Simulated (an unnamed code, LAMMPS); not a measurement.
# Glassy 56SiO2-24Al2O3-8MgO-8ZnO-4BeO (mol %) (82 atoms): cheaper and dearer calculations compared, part 3 of 4

Aim: see how far forces, energy, pressure and gap of glassy 56SiO2-24Al2O3-8MgO-8ZnO-4BeO (mol %) (82 atoms) move when the settings change, and what each change costs. A setting counts as converged where the r.m.s. difference of forces stays under 1 % of the r.m.s. force.

unnamed code; Kohn-Sham DFT, PBE, PAW (set soft_2), plane waves.

The cell: 14 Si, 12 Al, 2 Mg, 2 Zn, 1 Be and 51 O. The quench rate of 500 K/ps is many orders above laboratory rates. The starting topology of bonds comes from the classical model. Only the Γ point is sampled in the main run, in a cell whose shortest periodic width is 10 Å.

So far. Step 7 (R2SCAN+rVV10 (500 eV)): Forces differ from the reference by 111 meV/Å r.m.s., 8.9 % of their size; the pressure by -5.6 GPa and the gap by +0.53 eV. It took 1.9 min and 10 cycles; the reference's time can't be set against it, since the two runs asked for unlike analyses. Step 8 (Accuracy high): Forces differ from the reference by 0.011 meV/Å r.m.s., 9.0e-4 % of their size, well within a tolerance of 1 %.

### Step 9. Functional HSE06

HSE06 mixes in a quarter of exact exchange at short range, which counters self-interaction, at a higher cost.

This step: Kohn-Sham DFT, HSE06, PAW (set soft_2), plane waves (unnamed code).

input.yaml reads:

```yaml
crystal:
  lattice:
    - [10.08547, 0.0, 0.0]
    - [0.0, 10.08547, 0.0]
    - [0.0, 0.0, 10.08547]
  atoms:
    [... the 82 atom lines of step 3 ...]
kpoints:
  mp_grid: { grid: [1, 1, 1] }
hamiltonian:
  xc: hse06
scf:
  occupations: { method: fixed }
output:
  forces: true
  stress: true
  populations: true
  dos:
    method: { smearing: { sigma: 0.15 } }
    de: 0.1
    projected: { site_lists: { Al: [Al], Be: [Be], Mg: [Mg], O: [O], Si: [Si] } }
  eigenvalues: true
```

Run with:

```sh
> dft run input.yaml --threads 4 --pin off --max-ram 8192MiB --backend cpu --events-out ev --progress --plain --runs-dir out
```

Numbers of over 12 decimals in the logs are rounded to 6 here.

Output:

```text
[...]
exact exchange: scf.exx.singularity resolves to wigner_seitz, which cuts the screened interaction at the faces of the exchange supercell's Wigner-Seitz cell, so that each pair interacts once, at the shortest of its separations (the periodic images that this leaves out come, [...]
[...]
Crystal: 82 atoms, lattice volume = 1025.861 Å³
Basis set: ecut = 420 eV, 20005 PW (Γ), exchange–correlation on 144×144×144 points (8 copies of the dense FFT grid, shifted against one another)
Bands: 304, of which v1, the nominal top of the filled ones, is band 222 counted from 1 (221 counted from 0)
Symmetry: 1 space group operations
[...]
k-points: 1
[...]
SCF iter   1: F=—  HF=-54953.754181 eV  |F-HF|=—  |Δ(HF+E_count)|=         —  Δρ=2.59e-3  dr2=1.12e-1  ethr=1.77e-3  ⟨swp⟩=10.0  Hψ=1723  notcnv=0
[...]
SCF iter   4: F=-54953.752923 eV  HF=-54953.752964 eV  |F-HF|=4.17e-5  |Δ(HF+E_count)|=   2.13e-3  Δρ=3.25e-4  dr2=6.94e-4  ethr=6.39e-7  ⟨swp⟩=4.0  Hψ=820  notcnv=0
SCF 1 stopped early in 4 iterations: F = -54953.752923 eV  dr2 = 6.94e-4
[...]
Exchange kernel: α = 0.2500, screened, ω = 0.2079 Å⁻¹, Wigner–Seitz truncation, v(0) = 909.9139 eV·Å³, q-mesh 1×1×1, nearest image of the exchange supercell L = 10.09 Å, pair-density grid 50×50×50, without the augmentation charges, whose exchange is taken in its separable form (sized by the pseudopotential files, [...]
Frozen-core exchange: fock
SCF iter   1: F=—  HF=-54962.266795 eV  |F-HF|=—  |Δ(HF+E_count)|=         —  Δρ=8.73e-3  dr2=5.49e-1  ethr=1.56e-6  ⟨swp⟩=10.0  Hψ=1775  notcnv=0
[...]
SCF iter   6: F=—  HF=-54962.220897 eV  |F-HF|=—  |Δ(HF+E_count)|=   2.85e-4  Δρ=1.27e-4  dr2=1.91e-4  ethr=2.19e-7  ⟨swp⟩=4.0  Hψ=912  notcnv=0
SCF iter   7: F=-54962.220855 eV  HF=-54962.220855 eV  |F-HF|=3.75e-7  |Δ(HF+E_count)|=   4.21e-5  Δρ=3.02e-5  dr2=7.29e-6  ethr=3.17e-8  ⟨swp⟩=3.0  Hψ=799  notcnv=0
SCF 2 stopped early in 7 iterations: F = -54962.220855 eV  dr2 = 7.29e-6
[...]
hybrid outer 1: dexx = +1.678e-1 eV, tail = 2.35e-4 eV
[...]
Frozen-core exchange: fock
SCF iter   1: F=—  HF=-54962.218309 eV  |F-HF|=—  |Δ(HF+E_count)|=         —  Δρ=3.72e-5  dr2=8.04e-6  ethr=2.65e-7  ⟨swp⟩=6.0  Hψ=739  notcnv=0
[...]
SCF iter   5: F=—  HF=-54962.218313 eV  |F-HF|=—  |Δ(HF+E_count)|=   7.05e-8  Δρ=1.51e-6  dr2=1.74e-8  ethr=9.44e-12 (applied; sched 5.01e-12)  ⟨swp⟩=11.0  Hψ=1093  notcnv=0
SCF iter   6: F=-54962.218313 eV  HF=-54962.218313 eV  |F-HF|=2.50e-9  |Δ(HF+E_count)|=   4.05e-9  Δρ=5.67e-7  dr2=2.69e-9  ethr=1.18e-11 (applied; sched 3.70e-12)  ⟨swp⟩=3.0  Hψ=695  notcnv=0
SCF 3 converged in 6 iterations: F = -54962.218313 eV  dr2 = 2.69e-9
[...]
Free energy (F): -54962.218313 eV
Frozen-core exchange: fock
[...]
Internal energy: -54962.218313 eV  (E = F + TS)
E sigma→0 (E₀):  -54962.218313 eV
Fermi energy:    2.679368 eV
[...]
Σ components = -54962.218313   (vs F -54962.218313, Δ=7.28e-12)
--- Forces (eV/Å), atoms counted from 1 ---
  atom   1  Si    -1.46666468    -1.61052854     0.51967062
  atom   2  Si     0.35078237     0.29377105     0.10260554
  atom   3  Si    -0.26278726     1.98625492    -0.97462355
  atom   4  Si    -1.83911330    -2.94356874     1.69526244
[...]
atom  82  O     -0.08096843     2.19220725    -1.49270868
  max |Σ_I F_I| component: 1.51e-4 eV/Å
--- Stress (GPa, compression-positive) ---
        2.900073       0.493118       0.385623
        0.493118      -1.531623       2.727305
        0.385626       2.727307       4.217921
  P = ⅓ Tr σ = 1.8621 GPa (18.621 kbar)
--- Band table (eV) ---
[...]
--- Löwdin populations: 82 sites ---
  site symbol       q [e]
     0     Si      2.2232
     1     Si      2.2266
     2     Si      2.1902
[...]
81      O      7.0197
  spilling = 0.011397 (of n_electrons = 444.000000)
```

Run time: 2.8 min. Hardware: 4 threads of Arm Neoverse V2, shared host; peak memory 2.9 GiB.

Forces differ from the reference by 156 meV/Å r.m.s., 13 % of their size; the pressure by -5.0 GPa and the gap by +1.7 eV. It took 2.8 min and 17 cycles; the reference's time can't be set against it, since the two runs asked for unlike analyses.

The run gave:

```
free energy                                      : -54962.2183 eV
free energy per atom                             : -670.2710 eV/atom
SCF cycles                                       : 17
pressure                                         : 1.862 GPa
r.m.s. force component                           : 1.215 eV/Å
longest force                                    : 4.851 eV/Å
Fermi energy                                     : 2.679 eV
gap (highest filled to lowest empty level) : 5.133 eV
spilling of the projection                       : 0.0114
```

Length of the force by element and coordination:

```csv
element,coordination,atoms,mean length of the force (eV/Å),spread,least,most
Al,all,12,2.03,0.789,0.912,3.33
Be,all,1,0.624,0,0.624,0.624
Mg,all,2,0.728,0.24,0.488,0.968
O,all,51,1.77,0.885,0.291,4.85
O,2,31,1.69,0.827,0.291,3.59
O,3,20,1.88,0.958,0.672,4.85
Si,all,14,2.52,0.947,0.469,3.86
Zn,all,2,1.47,0.254,1.21,1.72
Zn,3,1,1.21,0,1.21,1.21
Zn,4,1,1.72,0,1.72,1.72
```

Löwdin charges by element and coordination (they lack the spilled electrons, 0.062 e an atom on average):

```csv
element,coordination,atoms,mean charge (e),spread,least,most
Al,all,12,1.42,0.0377,1.34,1.47
Be,all,1,1.63,0,1.63,1.63
Mg,all,2,1.68,0.0027,1.68,1.68
O,all,51,-0.891,0.0853,-1.16,-0.775
O,2,31,-0.857,0.0364,-0.980,-0.805
O,3,20,-0.945,0.109,-1.16,-0.775
Si,all,14,1.82,0.026,1.77,1.88
Zn,all,2,1.54,0.02,1.52,1.56
Zn,3,1,1.56,0,1.56,1.56
Zn,4,1,1.52,0,1.52,1.52
```

Density of states as counts of states in windows of 1 eV (from the Fermi level), total and the larger projections:

```csv
from (eV),to (eV),total,O p
-18,-17,5.0,0.0
-17,-11,0.0,0.0
-11,-10,2.5,1.7
-10,-9,6.7,4.6
-9,-8,8.9,6.3
-8,-7,21.1,13.9
-7,-6,36.5,19.6
-6,-5,38.0,28.3
-5,-4,38.3,31.8
-4,-3,42.7,37.9
-3,-2,52.9,48.9
-2,-1,47.1,44.3
-1,0,30.3,29.2
0,1,1.0,1.0
1,4,0.0,0.0
4,5,0.2,0.0
```

With fixed occupations the program's Fermi level is the highest filled level; weight inside the gap is the broadening of levels at its edges.

Between -26 and -18 eV lie 97 more states.

Not all projections were asked for or kept, so they needn't add up to the total.

The levels nearest the highest filled one (over half full), pooled over k-points and spins:

```csv
level less the highest filled one (eV),occupation
-0.505,2
-0.476,2
-0.413,2
-0.350,2
-0.189,2
0,2
5.13,0
6.58,0
6.69,0
7.18,0
7.28,0
7.34,0
```

### Step 10. Cutoff 600 eV

The basis is enlarged, to see how much basis error the reference still holds. It goes from 420 to 600 eV.

This step: Kohn-Sham DFT, PBE, PAW (set soft_2), plane waves (unnamed code).

input.yaml, the sections that differ from step 9:

```yaml
hamiltonian:
  xc: pbe
output:
  forces: true
  stress: true
  populations: true
  dos:
    method: { smearing: { sigma: 0.1 } }
    de: 0.1
    projected: { site_lists: { Al: [Al], Be: [Be], Mg: [Mg], O: [O], Si: [Si] } }
  eigenvalues: true
basis:
  ecutwfc: "600 eV"
# crystal, kpoints, scf: as in step 9
```

Output:

```text
[...]
Crystal: 82 atoms, lattice volume = 1025.861 Å³
Basis set: ecut = 600 eV, 34265 PW (Γ), exchange–correlation on 162×162×162 points (8 copies of the dense FFT grid, shifted against one another)
Bands: 304, of which v1, the nominal top of the filled ones, is band 222 counted from 1 (221 counted from 0)
Symmetry: 1 space group operations
[...]
k-points: 1
[...]
SCF iter   1: F=—  HF=-54954.117395 eV  |F-HF|=—  |Δ(HF+E_count)|=         —  Δρ=2.64e-3  dr2=1.10e-1  ethr=1.77e-3  ⟨swp⟩=4.0  Hψ=1118  notcnv=0  defer=79
[...]
SCF iter   9: F=—  HF=-54954.096570 eV  |F-HF|=—  |Δ(HF+E_count)|=   5.33e-7  Δρ=3.77e-6  dr2=1.48e-7  ethr=2.75e-10  ⟨swp⟩=2.0  Hψ=403  notcnv=0  defer=76
SCF iter  10: F=-54954.096570 eV  HF=-54954.096570 eV  |F-HF|=1.14e-8  |Δ(HF+E_count)|=   3.82e-8  Δρ=1.84e-6  dr2=2.95e-8  ethr=2.25e-11  ⟨swp⟩=16.0  Hψ=2120  notcnv=0
SCF 1 converged in 10 iterations: F = -54954.096570 eV  dr2 = 2.95e-8
[...]
SCF converged after 10 iterations
Free energy (F): -54954.096570 eV
[...]
Internal energy: -54954.096570 eV  (E = F + TS)
E sigma→0 (E₀):  -54954.096570 eV
Fermi energy:    3.932572 eV
[...]
Σ components = -54954.096570   (vs F -54954.096570, Δ=0.00e0)
--- Forces (eV/Å), atoms counted from 1 ---
  atom   1  Si    -1.35691671    -1.53928884     0.56427387
  atom   2  Si     0.48139464     0.28189810    -0.00061715
  atom   3  Si    -0.53122333     2.06643268    -0.79917985
  atom   4  Si    -1.86296095    -2.84483908     1.59297315
[...]
atom  82  O     -0.17041079     2.24930817    -1.61118734
  max |Σ_I F_I| component: 4.26e-5 eV/Å
--- Stress (GPa, compression-positive) ---
        7.820027       0.520982       0.404261
        0.520984       3.505889       2.783535
        0.404263       2.783535       9.255360
  P = ⅓ Tr σ = 6.8604 GPa (68.604 kbar)
--- Band table (eV) ---
[...]
--- Löwdin populations: 82 sites ---
  site symbol       q [e]
     0     Si      2.2872
     1     Si      2.2917
     2     Si      2.2580
[...]
81      O      6.9861
  spilling = 0.011275 (of n_electrons = 444.000000)
```

It took 20 s on 4 threads; peak memory 1.9 GiB; 74 s of CPU time.

Forces differ from the reference by 0.76 meV/Å r.m.s., 0.061 % of their size, well within a tolerance of 1 %; the energy by -3.8 meV/atom. It took 20 s and 10 cycles; the reference's time can't be set against it, since the two runs asked for unlike analyses.

### Step 11. Cutoff 200 eV

The basis is cut, and this run measures the price in accuracy. It goes from 420 to 200 eV.

Changes to input.yaml since step 10:

```diff
@@ -16,3 +16,3 @@
   stress: true
-  populations: true
+  populations: intrinsic
   dos:
@@ -23,2 +23,2 @@
 basis:
-  ecutwfc: "600 eV"
+  ecutwfc: "200 eV"
```

Output:

```text
Warning: basis.ecutwfc = 200 eV is below the records' recommended 420 eV, and the density's cutoff is lower with it unless basis.ecutrho_ratio is high enough to keep the records' density cutoff: compare with a run at a higher cutoff
[...]
Crystal: 82 atoms, lattice volume = 1025.861 Å³
Basis set: ecut = 200 eV, 6619 PW (Γ), exchange–correlation on 96×96×96 points (8 copies of the dense FFT grid, shifted against one another)
Bands: 304, of which v1, the nominal top of the filled ones, is band 222 counted from 1 (221 counted from 0)
Symmetry: 1 space group operations
[...]
k-points: 1
[...]
SCF iter   1: F=—  HF=-54625.769361 eV  |F-HF|=—  |Δ(HF+E_count)|=         —  Δρ=1.36e-1  dr2=7.51e1  ethr=1.77e-3  ⟨swp⟩=5.0  Hψ=1095  notcnv=0  defer=79
[...]
SCF iter  11: F=-54597.580447 eV  HF=-54597.580447 eV  |F-HF|=1.13e-8  |Δ(HF+E_count)|=   2.23e-8  Δρ=2.06e-6  dr2=4.16e-8  ethr=2.25e-11  ⟨swp⟩=16.0  Hψ=1891  notcnv=0
SCF 1 converged in 11 iterations: F = -54597.580447 eV  dr2 = 4.16e-8
[...]
SCF converged after 11 iterations
Free energy (F): -54597.580447 eV
[...]
Internal energy: -54597.580447 eV  (E = F + TS)
E sigma→0 (E₀):  -54597.580447 eV
Fermi energy:    4.104589 eV
[...]
--- Forces (eV/Å), atoms counted from 1 ---
  atom   1  Si    -1.05841981    -0.73440903     0.73132942
  atom   2  Si     0.30460259     0.38250332    -0.04555295
  atom   3  Si     0.20372562     1.69645764    -1.14730463
  atom   4  Si    -1.55753840    -2.30032869     1.30922726
  atom   5  Si     0.27817188    -1.35852359     0.96568284
  atom   6  Si    -0.09106101     1.24976539     0.95967628
  atom   7  Si    -0.74307963     1.91040163     0.49561539
  atom   8  Si    -0.52760128    -2.61594997    -1.43036803
  atom   9  Si     2.02912247     1.15299490    -0.48347358
  atom  10  Si    -1.13075475    -2.22367515    -1.07332583
  atom  11  Si     0.88378429    -0.46300139     1.04479764
  atom  12  Si     1.58064425    -0.43576667     1.49256325
  atom  13  Si    -0.29321235     1.09182902     1.47245462
  atom  14  Si    -3.04357251     0.60107335     0.57278334
[...]
atom  81  O      2.17834502     0.76107975    -0.06269453
  atom  82  O     -0.98782351     2.32054051    -2.07156579
  max |Σ_I F_I| component: 9.65e-3 eV/Å
--- Stress (GPa, compression-positive) ---
       11.961858       0.521398       0.408250
        0.521406       8.189355       2.470538
        0.408248       2.470533      13.420713
  P = ⅓ Tr σ = 11.1906 GPa (111.906 kbar)
--- Band table (eV) ---
[...]
--- intrinsic populations: 82 sites ---
  site symbol       q [e]
     0     Si      2.2197
     1     Si      2.2379
     2     Si      2.2052
[...]
81      O      7.1099
  spilling = -0.000000 (of n_electrons = 444.000000)
```

Wall time 5.2 s (4 threads); peak memory 0.65 GiB.

The program notes that the cutoff lies under the one recommended for these potentials.

Forces differ from the reference by 400 meV/Å r.m.s., 32 % of their size, far over a tolerance of 1 %; the energy by +4344 meV/atom, the pressure by +4.3 GPa and the gap by -0.49 eV. The setting is coarser than the default on purpose.

### Step 12. What each setting buys

Differences are against the plane-wave reference (Kohn-Sham DFT, PBE, PAW (set soft_2), plane waves), whose r.m.s. force component is 1.24 eV/Å. Energies are set beside the reference only for runs with its functional, potentials and electron count. The program adds a Pulay correction for the finite basis to its stress, so pressure follows the cutoff otherwise than in a code without one. Times are for 4 threads of Arm Neoverse V2, shared host. The reference's time includes grids, which some other runs skip.

```csv
run,"Δ force, r.m.s. (meV/Å)",share of r.m.s. force (%),Δ energy (meV/atom),Δ pressure (GPa),Δ gap (eV),cycles,time,host memory (GiB)
reference,-,-,-,-,-,10,14 s,1.3
functional PBE0,159,12.8,-,-5.09,2.49,17,3 min,2.9
own harder PAW set (960 eV),7.59,0.610,-,-0.0244,0.0103,13,63 s,6.3
k-mesh 2×2×2,5.95,0.478,-1.66,0.0204,0.0046,10,1.8 min,6.3
r2SCAN+rVV10 (500 eV),111,8.90,-,-5.65,0.527,10,1.9 min,4.1
accuracy high,0.011,9.0e-4,0,0,0,12,14 s,1.4
functional HSE06,156,12.6,-,-4.99,1.73,17,2.8 min,2.9
cutoff 600 eV,0.755,0.0607,-3.78,0.007,9.0e-4,10,20 s,1.9
cutoff 200 eV,400,32.1,4344,4.34,-0.495,11,5.2 s,0.65
```

### Step 13. The reference in detail

With the settings judged, the reference run is read for its physics.

Length of the force by element:

```csv
element,coordination,atoms,mean length of the force (eV/Å),spread,least,most
Al,all,12,1.95,0.765,1.02,3.32
Be,all,1,0.668,0,0.668,0.668
Mg,all,2,0.726,0.258,0.468,0.983
O,all,51,1.88,0.950,0.150,5.07
Si,all,14,2.45,0.935,0.558,3.75
Zn,all,2,1.46,0.130,1.33,1.59
```

Löwdin charges by element (they lack the spilled electrons, 0.061 e an atom on average):

```csv
element,coordination,atoms,mean charge (e),spread,least,most
Al,all,12,1.36,0.0393,1.27,1.41
Be,all,1,1.62,0,1.62,1.62
Mg,all,2,1.65,0.0035,1.65,1.66
O,all,51,-0.860,0.0842,-1.13,-0.745
Si,all,14,1.76,0.0264,1.71,1.81
Zn,all,2,1.50,0.0242,1.48,1.52
```

Density of states as counts of states in windows of 1 eV (from the Fermi level), total and the larger projections:

```csv
from (eV),to (eV),total,O p,Si p,O s
-18,-17,31.1,0.3,3.6,24.6
-17,-16,14.7,0.1,0.8,12.0
-16,-11,0.0,0.0,0.0,0.0
-11,-10,0.1,0.1,0.0,0.0
-10,-9,4.4,3.0,0.2,0.2
-9,-8,10.8,7.5,0.6,0.6
-8,-7,12.6,9.1,0.9,0.4
-7,-6,30.2,21.6,2.6,0.6
-6,-5,43.8,27.7,2.8,0.7
-5,-4,41.0,29.9,2.0,0.9
-4,-3,44.1,37.8,1.5,0.9
-3,-2,55.3,50.4,1.1,0.7
-2,-1,50.2,46.8,0.7,0.4
-1,0,32.5,31.1,0.2,0.2
0,1,0.9,0.9,0.0,0.0
1,3,0.0,0.0,0.0,0.0
3,4,2.0,0.1,0.0,0.5
4,5,3.9,0.6,0.2,0.6
```

With fixed occupations the program's Fermi level is the highest filled level; weight inside the gap is the broadening of levels at its edges.

Between -26 and -18 eV lie 56 more states.

Not all projections were asked for or kept, so they needn't add up to the total.

The levels nearest the highest filled one (over half full), pooled over k-points and spins:

```csv
level less the highest filled one (eV),occupation
-0.469,2
-0.452,2
-0.383,2
-0.313,2
-0.185,2
0,2
3.40,0
4.77,0
4.82,0
5.41,0
5.46,0
5.56,0
```

Valence density in the ac plane at fractional y = 0.185, with atoms of Si and Al and Be and O within 0.2 Å of it. It is the smooth field of the valence electrons, not physical close to the nuclei.

Values in e/Å³, 13 rows by 16 columns, each cell a mean:
```
2.6 1.9 0.3 0.1 0.1 0.1 0.1 0.0 0.0 0.1 0.3 0.6 0.3 0.4 0.5 0.5
0.2 0.2 0.2 0.3 0.1 0.1 0.1 0.1 0.1 0.1 0.3 0.6 0.3 0.1 0.1 0.1
0.2 0.2 0.5 0.7 0.2 0.1 0.2 0.3 0.1 0.0 0.1 0.1 0.0 0.0 0.0 0.1
0.7 0.5 0.2 0.2 0.1 0.1 0.1 0.1 0.1 0.0 0.0 0.0 0.0 0.0 0.0 0.2
0.4 0.3 0.1 0.3 1.1 1.4 0.3 0.1 0.1 0.1 0.0 0.0 0.0 0.0 0.0 0.1
0.1 0.1 0.1 0.5 3.6 4.4 0.8 0.3 0.5 0.3 0.1 0.0 0.0 0.0 0.0 0.0
0.1 0.1 0.1 0.2 0.6 0.9 0.4 0.2 0.4 0.2 0.1 0.0 0.0 0.0 0.0 0.0
0.0 0.1 0.1 0.0 0.1 0.7 0.9 0.3 0.1 0.0 0.0 0.0 0.0 0.0 0.0 0.0
0.1 0.1 0.1 0.0 0.2 1.8 1.8 0.3 0.1 0.0 0.1 0.1 0.1 0.0 0.0 0.0
0.1 0.2 0.2 0.1 0.1 0.4 0.5 0.2 0.4 0.4 0.2 0.2 0.6 0.5 0.1 0.0
0.1 0.1 0.1 0.2 0.7 0.7 0.2 0.6 3.5 3.6 0.6 0.7 3.2 2.8 0.3 0.0
0.4 0.3 0.1 0.7 4.1 3.6 0.5 0.4 1.9 1.9 0.3 0.2 0.8 0.8 0.2 0.1
4.0 2.9 0.4 0.3 1.2 1.1 0.2 0.1 0.1 0.1 0.1 0.1 0.2 0.7 0.9 0.7
```
Columns run along a (10.1 Å), rows up along c (10.1 Å). Atoms in or near the plane, at fractional coordinates: Si at (0.43, 0.48), Al at (0.14, 0.59), Al at (0.13, 0.14), Be at (0.41, 0.19), O at (0.55, 0.16), O at (0.31, 0.58), O at (0.04, 0.00), O at (0.30, 0.10).

(Part 3 of 4 ends here.)

[Logs are printed without paths, hosts, clocks, repeated set-up lines and the standing remarks that a program may print on its own settings, such as how far it seeks lower states.]

[Hosts, paths, dates, database ids (printed as entryN), source tags and the programs' standing remarks are cut or masked in the printed files.]
